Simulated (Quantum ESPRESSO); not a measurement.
## KCuCl2 (invented, CuAu-ordered zincblende type): deformation potentials from strained cells

Aim: how do the band edges of KCuCl2 (invented, CuAu-ordered zincblende type) move and split under small strains? The cell was relaxed beforehand at this level; its volume lies 11.9 % under that of the starting entry.

Main program and level: Quantum ESPRESSO 7.5; DFT PBEsol, scalar-relativistic, plane waves, GBRV ultrasoft pseudopotentials.

## Step 1: Set-up

It takes space group P-4m2 (No. 115, tetragonal). Conventional cell: a = 4.175 Å, b = 4.175 Å, c = 6.209 Å, α = 90.00°, β = 90.00°, γ = 90.00°. K has 4 Cl at 2.93 Å nearest. Nearest to Cu lie 4 Cl at 2.33 Å. Nearest to Cl lie 2 Cu at 2.33 Å and 2 K at 2.93 Å. Farther neighbours and most contacts between anions are not listed.

## Step 2: Ground state

The self-consistent density of the unstrained cell, on which its band runs build.

Input file scf.in:

```
&control
   calculation = 'scf'
   prefix = 'x'
   outdir = './tmp'
   pseudo_dir = './pseudo'
   tprnfor = .true.
   tstress = .true.
/
&system
   ibrav = 0
   nat = 4
   ntyp = 3
   ecutwfc = 45.0
   ecutrho = 270.0
   occupations = 'fixed'
   nbnd = 23
/
&electrons
   conv_thr = 1.0d-12
   mixing_beta = 0.7
   electron_maxstep = 100
/
ATOMIC_SPECIES
 K      39.0983  K.upf
 Cu     63.5460  Cu.upf
 Cl     35.4500  Cl.upf
CELL_PARAMETERS angstrom
     4.175127744    0.000000000    0.000000000
     0.000000000    4.175127744    0.000000000
     0.000000000    0.000000000    6.209476945
ATOMIC_POSITIONS crystal
 K      0.000000000   0.000000000   0.000000000
 Cu     0.500000000   0.500000000   0.500000000
 Cl     0.000000000   0.500000000   0.331610212
 Cl     0.500000000   0.000000000   0.668389788
K_POINTS automatic
 6 6 4 0 0 0
```

Command:

```bash
$ OMP_NUM_THREADS=1 mpirun -n 4 pw.x -nk 4 -in scf.in > scf.out
```

Log:

```text
Program PWSCF v.7.5

     This program is part of the open-source Quantum ESPRESSO suite
     for quantum simulation of materials; please cite
         "P. Giannozzi et al., J. Phys.:Condens. Matter 21 395502 (2009);
         "P. Giannozzi et al., J. Phys.:Condens. Matter 29 465901 (2017);
         "P. Giannozzi et al., J. Chem. Phys. 152 154105 (2020);
     in publications or presentations arising from this work. More details at

     Message from routine setup:
[...]
Computing stress (Cartesian axis) and pressure

     negative rho (up, down):  2.892E-02 0.000E+00
          total   stress  (Ry/bohr**3)                   (kbar)     P=       -0.32
  -0.00000298  -0.00000000   0.00000000           -0.44       -0.00        0.00
  -0.00000000  -0.00000298   0.00000000           -0.00       -0.44        0.00
   0.00000000   0.00000000  -0.00000066            0.00        0.00       -0.10

     Writing all to output data dir ./tmp/x.save/ :
     XML data file, charge density, pseudopotentials, collected wavefunctions

   JOB DONE.
[key lines of the parts left out:]
!    total energy              =    -527.14892039 Ry
convergence has been achieved in  15 iterations
```

The job ended after 29 s (4 MPI ranks of Arm Neoverse V2, shared host; peak memory 0.13 GiB).

This step gave:

* free energy: -7172.2264 eV
* energy per atom: -1793.0566 eV
* volume per atom: 27.06 Å³
* pressure: -0.03267 GPa
* gap on the ground-state mesh: 1.333 eV

At this level the gap is 1.33 eV on the k-mesh of the self-consistent run, which can miss the band edges.

## Step 3: Effective masses

The curvature is taken from levels at small steps around each extremum, in 13 directions and at two step lengths.

Input file bands.in:

```
&control
  verbosity = 'high'
   calculation = 'bands'
   prefix = 'x'
   outdir = './tmp'
   pseudo_dir = './pseudo'
/
&system
  nbnd = 31
   ibrav = 0
   nat = 4
   ntyp = 3
   ecutwfc = 45.0
   ecutrho = 270.0
   occupations = 'fixed'
/
&electrons
  diago_full_acc = .true.
  diago_thr_init = 1.0d-9
   conv_thr = 1.0d-12
   mixing_beta = 0.7
   electron_maxstep = 100
/
ATOMIC_SPECIES
 K      39.0983  K.upf
 Cu     63.5460  Cu.upf
 Cl     35.4500  Cl.upf
CELL_PARAMETERS angstrom
     4.175127744    0.000000000    0.000000000
     0.000000000    4.175127744    0.000000000
     0.000000000    0.000000000    6.209476945
ATOMIC_POSITIONS crystal
 K      0.000000000   0.000000000   0.000000000
 Cu     0.500000000   0.500000000   0.500000000
 Cl     0.000000000   0.500000000   0.331610212
 Cl     0.500000000   0.000000000   0.668389788
K_POINTS crystal
 159
   0.000000000  0.000000000  0.000000000 1
   0.005315938  0.000000000  0.000000000 1
   0.000000000  0.005315938  0.000000000 1
   0.000000000  0.000000000  0.007906152 1
   0.003758936  0.003758936  0.000000000 1
   0.003758936 -0.003758936  0.000000000 1
   0.003758936  0.000000000  0.005590493 1
   0.003758936  0.000000000 -0.005590493 1
      [... 151 more points cut here ...]
```

Command:

```bash
$ OMP_NUM_THREADS=1 mpirun -n 4 pw.x -nk 4 -in bands.in > bands.out
```

Log:

```text
[banner, memory and clock lines left out]
Program PWSCF v.7.5

     Atomic positions and unit cell read from directory:
     ./tmp/x.save/

     Message from routine setup:
     using ibrav=0 with symmetry is DISCOURAGED, use correct ibrav instead

     G-vector sticks info

     bravais-lattice index     =            0
     lattice parameter (alat)  =       7.8898  a.u.
     unit-cell volume          =     730.4511 (a.u.)^3
     number of atoms/cell      =            4
     number of atomic types    =            3
     number of electrons       =        42.00
[...]
9.6086  11.5278  11.9807  11.9810  12.2990  12.7354  12.7356

          k = 0.0000 0.0000 0.0053 (  3725 PWs)   bands (ev):

[...]
9.6080  11.5277  11.9809  11.9809  12.2995  12.7356  12.7356

     [... levels at further points cut ...]
          k = 0.1554 0.0940-0.3669 (  3723 PWs)   bands (ev):

[...]
-9.2285  -9.0134  -0.5308  -0.1958   0.0633   0.2759   1.0484   1.2042
     3.3333   3.4034   3.8765   4.0886   4.3364   7.2778   7.6862   9.4231
     9.9133  10.9186  11.2103  11.5665  11.9673  12.1842  13.0195

     XML data file, pseudopotentials, collected wavefunctions
```

Elapsed: 1.7 min, on 4 MPI ranks; peak memory 0.1 GiB.

Numbers from this step:

| Property | Result |
| --- | --- |
| gap | 1.308 eV |
| least direct gap at the extrema | 1.368 eV |

Principal masses from central differences at 0.008 and 0.03 1/Å; none where several bands meet, where no mass tensor could be fitted or where the gap at the point is too small for a parabola; 0.04 and 0.08 1/Å away from Γ, extrapolated to zero step, since the plane-wave count jumps with k. Band extrema:

```
      band             point      k1      k2    k3  valleys in the zone  degeneracy  E - E_VBM (eV)  direct gap there (eV)  m1 (m_e)  m2 (m_e)  m3 (m_e)  DOS mass of one valley (m_e)  conductivity mass (m_e)  non-parabolicity (1/eV)
conduction                 Γ       0       0     0                    1           1           1.308                  1.368      0.39      0.39     0.439                         0.406                    0.405                        -
   valence          Γ-M 0.20  0.1018  0.1018     0                    4           1               0                  1.719         2      2.98      13.6                          4.33                      3.3                        -
   valence  (0.12,0.12,-0.5)  0.1247  0.1247  -0.5                    4           1         -0.0065                  3.091      1.63      5.04      54.2                          7.64                     3.62                        -
```

The refined gap is 1.308 eV, 25 meV under the value on the ground-state mesh, which misses an extremum.

## Step 4: Ground state of the strained cell: uniform, +1 %

Uniform scaling of the cell gives the volume potentials and the stiffness against it.

The cell differs from the one that the last finished run ended in (a 4.175 → 4.217 Å, b 4.175 → 4.217 Å, c 6.209 → 6.272 Å).

Input file relax.in:

```
&control
   calculation = 'relax'
   prefix = 'x'
   outdir = './tmp'
   pseudo_dir = './pseudo'
   tprnfor = .true.
   tstress = .true.
   forc_conv_thr = 1.5d-04
   etot_conv_thr = 1.0d-06
   nstep = 40
/
&system
   ibrav = 0
   nat = 4
   ntyp = 3
   ecutwfc = 45.0
   ecutrho = 270.0
   occupations = 'fixed'
   nbnd = 23
/
&electrons
   conv_thr = 1.0d-10
   mixing_beta = 0.7
   electron_maxstep = 100
/
&ions
/
ATOMIC_SPECIES
 K      39.0983  K.upf
 Cu     63.5460  Cu.upf
 Cl     35.4500  Cl.upf
CELL_PARAMETERS angstrom
     4.216879021    0.000000000    0.000000000
     0.000000000    4.216879021    0.000000000
     0.000000000    0.000000000    6.271571714
ATOMIC_POSITIONS crystal
 K      0.000000000   0.000000000   0.000000000
 Cu     0.500000000   0.500000000   0.500000000
 Cl     0.000000000   0.500000000   0.331610212
 Cl     0.500000000   0.000000000   0.668389788
K_POINTS automatic
 6 6 4 0 0 0
```

Command:

```bash
$ OMP_NUM_THREADS=1 mpirun -n 4 pw.x -nk 4 -in relax.in > relax.out
```

Log:

```text
[banner, memory and clock lines left out]
Program PWSCF v.7.5

     Message from routine setup:
     using ibrav=0 with symmetry is DISCOURAGED, use correct ibrav instead

     G-vector sticks info

     bravais-lattice index     =            0
     lattice parameter (alat)  =       7.9687  a.u.
     unit-cell volume          =     752.5845 (a.u.)^3
     number of atoms/cell      =            4
     number of atomic types    =            3
     number of electrons       =        42.00
[...]
bfgs converged in   7 scf cycles and   6 bfgs steps
     (criteria: energy <  1.0E-06 Ry, force <  1.5E-04 Ry/Bohr)

     End of BFGS Geometry Optimization

     Final energy             =    -527.1485743451 Ry

     File ./tmp/x.bfgs deleted, as requested
Begin final coordinates

ATOMIC_POSITIONS (crystal)
[...]
Cl               0.0000000000        0.5000000000        0.3329642522
Cl               0.5000000000        0.0000000000        0.6670357478
End final coordinates

     XML data file, charge density, pseudopotentials, collected wavefunctions
[key lines of the parts left out:]
!    total energy              =    -527.14857435 Ry
convergence has been achieved in   7 iterations
```

The job ended after 1.9 min (4 MPI ranks; peak memory 0.15 GiB; 7.7 min of CPU time).

Step by step:

```
step  energy less that of the first step (eV)  largest force (eV/Å)
   1                                   0.0000                0.0407
   2                                  -0.0001                0.0366
   3                                  -0.0001                0.0322
   4                                  -0.0002                0.0255
   5                                  -0.0003                0.0156
   6                                  -0.0003                0.0008
   7                                  -0.0003                0.0000
```

From the first step to the last the energy fell by 0.000 eV, and the largest move was 0.008 Å (Cl3 and 1 other atom alike).

## Step 5: Strained cell: uniform, +1 %

The levels at the band extrema in this cell.

Input file bands.in:

```
&control
  verbosity = 'high'
   calculation = 'bands'
   prefix = 'x'
   outdir = './tmp'
   pseudo_dir = './pseudo'
/
&system
  nbnd = 28
   ibrav = 0
   nat = 4
   ntyp = 3
   ecutwfc = 45.0
   ecutrho = 270.0
   occupations = 'fixed'
/
&electrons
  diago_full_acc = .true.
  diago_thr_init = 1.0d-9
   conv_thr = 1.0d-10
   mixing_beta = 0.7
   electron_maxstep = 100
/
ATOMIC_SPECIES
 K      39.0983  K.upf
 Cu     63.5460  Cu.upf
 Cl     35.4500  Cl.upf
CELL_PARAMETERS angstrom
     4.216879021    0.000000000    0.000000000
     0.000000000    4.216879021    0.000000000
     0.000000000    0.000000000    6.271571714
ATOMIC_POSITIONS crystal
 K      0.000000000   0.000000000   0.000000000
 Cu     0.500000000   0.500000000   0.500000000
 Cl     0.000000000   0.500000000   0.332964252
 Cl     0.500000000   0.000000000   0.667035748
K_POINTS crystal
 3
   0.000000000  0.000000000  0.000000000 1
  -0.101839801 -0.101819429  0.000000000 1
  -0.101839801  0.101819429  0.000000000 1
```

Command:

```bash
$ OMP_NUM_THREADS=1 mpirun -n 4 pw.x -nk 4 -in bands.in > bands.out
```

Log:

```text
[banner, memory and clock lines left out]
Program PWSCF v.7.5

     Atomic positions and unit cell read from directory:
     ./tmp/x.save/

     Message from routine setup:
     using ibrav=0 with symmetry is DISCOURAGED, use correct ibrav instead

     Message from routine divide_et_impera:
     suboptimal parallelization: some nodes have no k-points

     G-vector sticks info

     bravais-lattice index     =            0
     lattice parameter (alat)  =       7.9687  a.u.
     unit-cell volume          =     752.5845 (a.u.)^3
     number of atoms/cell      =            4
[...]
-9.5481  -9.2834  -0.4168  -0.3039  -0.3039   0.3255   0.9427   0.9427
     3.0690   3.2430   3.9497   3.9497   4.0378   5.3577   7.3778   9.0661
     9.2579  11.1637  11.6555  11.6555

          k =-0.1018-0.1018 0.0000 (  3848 PWs)   bands (ev):

[...]
9.4074  11.0006  11.3273  11.6679

          k =-0.1018 0.1018 0.0000 (  3848 PWs)   bands (ev):

[...]
-9.5482  -9.2966  -0.6222  -0.3164  -0.1901   0.3285   0.7998   0.9957
     3.1136   3.2227   3.7463   3.8355   4.1027   5.7598   7.6603   9.1830
     9.4074  11.0006  11.3273  11.6679

     XML data file, pseudopotentials, collected wavefunctions
```

Wall time 4.1 s (4 MPI ranks); peak memory 0.15 GiB.

From the highest filled level of the list; bands 1 to 21 are filled. Levels at the listed points:

```
     k1       k2  k3  band 19 (eV)  band 20 (eV)  band 21 (eV)  band 22 (eV)  band 23 (eV)  band 24 (eV)
      0        0   0        -0.153        -0.153       -0.0649         1.255         3.275         4.963
-0.1018  -0.1018   0       -0.3564       -0.2672             0         1.657         3.558          5.08
-0.1018   0.1018   0       -0.3564       -0.2672             0         1.657         3.558          5.08
```

## Step 6: Ground state of the strained cell: uniform, -1 %

The same strain reversed: the difference of the two runs gives the linear term.

The cell differs from the one that the last finished run ended in (a 4.217 → 4.133 Å, b 4.217 → 4.133 Å, c 6.272 → 6.147 Å).

relax.in: that of step 4 with these lines changed.

```diff
@@ -32,5 +32,5 @@
 CELL_PARAMETERS angstrom
-     4.216879021    0.000000000    0.000000000
-     0.000000000    4.216879021    0.000000000
-     0.000000000    0.000000000    6.271571714
+     4.133376467    0.000000000    0.000000000
+     0.000000000    4.133376467    0.000000000
+     0.000000000    0.000000000    6.147382176
 ATOMIC_POSITIONS crystal
```

Command:

```bash
$ OMP_NUM_THREADS=1 mpirun -n 4 pw.x -nk 4 -in relax.in > relax.out
```

Log:

```text
[banner, memory and clock lines left out]
Program PWSCF v.7.5

     Message from routine setup:
     using ibrav=0 with symmetry is DISCOURAGED, use correct ibrav instead

     G-vector sticks info

     bravais-lattice index     =            0
     lattice parameter (alat)  =       7.8109  a.u.
     unit-cell volume          =     708.7560 (a.u.)^3
     number of atoms/cell      =            4
     number of atomic types    =            3
     number of electrons       =        42.00
[...]
bfgs converged in   7 scf cycles and   6 bfgs steps
     (criteria: energy <  1.0E-06 Ry, force <  1.5E-04 Ry/Bohr)

     End of BFGS Geometry Optimization

     Final energy             =    -527.1479342113 Ry

     File ./tmp/x.bfgs deleted, as requested
Begin final coordinates

ATOMIC_POSITIONS (crystal)
[...]
Cl               0.0000000000        0.5000000000        0.3302604771
Cl               0.5000000000        0.0000000000        0.6697395229
End final coordinates

     XML data file, charge density, pseudopotentials, collected wavefunctions
[key lines of the parts left out:]
!    total energy              =    -527.14793421 Ry
convergence has been achieved in   3 iterations
```

Elapsed: 1.8 min, on 4 MPI ranks; peak memory 0.15 GiB; 7 min of CPU time.

The steps of the relaxation:

```
step  energy less that of the first step (eV)  largest force (eV/Å)
   1                                   0.0000                0.0477
   2                                  -0.0001                0.0421
   3                                  -0.0002                0.0358
   4                                  -0.0003                0.0265
   5                                  -0.0004                0.0125
   6                                  -0.0004                0.0001
   7                                  -0.0004                0.0001
```

Final coordinates:

```cif
data_structure
_symmetry_space_group_name_H-M 'P 1'
_symmetry_Int_Tables_number 1
_cell_length_a 4.1334
_cell_length_b 4.1334
_cell_length_c 6.1474
_cell_angle_alpha 90.000
_cell_angle_beta 90.000
_cell_angle_gamma 90.000
_cell_volume 105.03
loop_
_atom_site_label
_atom_site_type_symbol
_atom_site_fract_x
_atom_site_fract_y
_atom_site_fract_z
_atom_site_occupancy
K1 K 0.00000 0.00000 0.00000 1
Cu2 Cu 0.50000 0.50000 0.50000 1
Cl3 Cl 0.00000 0.50000 0.33026 1
Cl4 Cl 0.50000 0.00000 0.66974 1
```

First to last step the energy falls by 0.000 eV; the largest move, 0.008 Å, is that of Cl4 and 1 other atom alike.

## Step 7: Strained cell: uniform, -1 %

bands.in: that of step 5 with these lines changed.

```diff
@@ -28,5 +28,5 @@
 CELL_PARAMETERS angstrom
-     4.216879021    0.000000000    0.000000000
-     0.000000000    4.216879021    0.000000000
-     0.000000000    0.000000000    6.271571714
+     4.133376467    0.000000000    0.000000000
+     0.000000000    4.133376467    0.000000000
+     0.000000000    0.000000000    6.147382176
 ATOMIC_POSITIONS crystal
@@ -34,4 +34,4 @@
  Cu     0.500000000   0.500000000   0.500000000
- Cl     0.000000000   0.500000000   0.332964252
- Cl     0.500000000   0.000000000   0.667035748
+ Cl     0.000000000   0.500000000   0.330260477
+ Cl     0.500000000   0.000000000   0.669739523
 K_POINTS crystal
```

Command:

```bash
$ OMP_NUM_THREADS=1 mpirun -n 4 pw.x -nk 4 -in bands.in > bands.out
```

Log:

```text
[banner, memory and clock lines left out]
Program PWSCF v.7.5

     Atomic positions and unit cell read from directory:
     ./tmp/x.save/

     Message from routine setup:
     using ibrav=0 with symmetry is DISCOURAGED, use correct ibrav instead

     Message from routine divide_et_impera:
     suboptimal parallelization: some nodes have no k-points

     G-vector sticks info

     bravais-lattice index     =            0
     lattice parameter (alat)  =       7.8109  a.u.
     unit-cell volume          =     708.7560 (a.u.)^3
     number of atoms/cell      =            4
[...]
-8.9108  -8.6238  -0.1004   0.0407   0.0407   0.6937   1.3461   1.3461
     3.4529   3.6647   4.4496   4.4496   4.5435   5.9631   7.8116   9.6313
    10.0047  11.9047  12.3171  12.3171

          k =-0.1018-0.1018 0.0000 (  3593 PWs)   bands (ev):

[...]
9.9793  11.7074  11.9368  12.3432

          k =-0.1018 0.1018 0.0000 (  3593 PWs)   bands (ev):

[...]
-8.9113  -8.6386  -0.2957   0.0262   0.1449   0.6981   1.1883   1.4039
     3.5032   3.6402   4.2304   4.3275   4.5993   6.3839   8.1286   9.9227
     9.9793  11.7074  11.9368  12.3432

     XML data file, pseudopotentials, collected wavefunctions
```

It took 3.4 s on 4 MPI ranks; peak memory 0.15 GiB; 13 s of CPU time.

From the highest filled level of the list; bands 1 to 21 are filled. Levels at the listed points:

```
     k1       k2  k3  band 19 (eV)  band 20 (eV)  band 21 (eV)  band 22 (eV)  band 23 (eV)  band 24 (eV)
      0        0   0       -0.1496       -0.1496       -0.0557         1.364         3.212         5.032
-0.1018  -0.1018   0       -0.3689       -0.2718             0         1.785         3.529         5.323
-0.1018   0.1018   0       -0.3689       -0.2718             0         1.785         3.529         5.323
```

[end of part 1 of 3]

[Launcher and loader lines and one remark on files are left out of these logs.]

[Logs are printed without paths, hosts, clocks, repeated set-up lines and the standing remarks that a program may print on its own settings, such as how far it seeks lower states.]

[Hosts, paths, dates, database ids (printed as entryN), source tags and the programs' standing remarks are cut or masked in the printed files.]
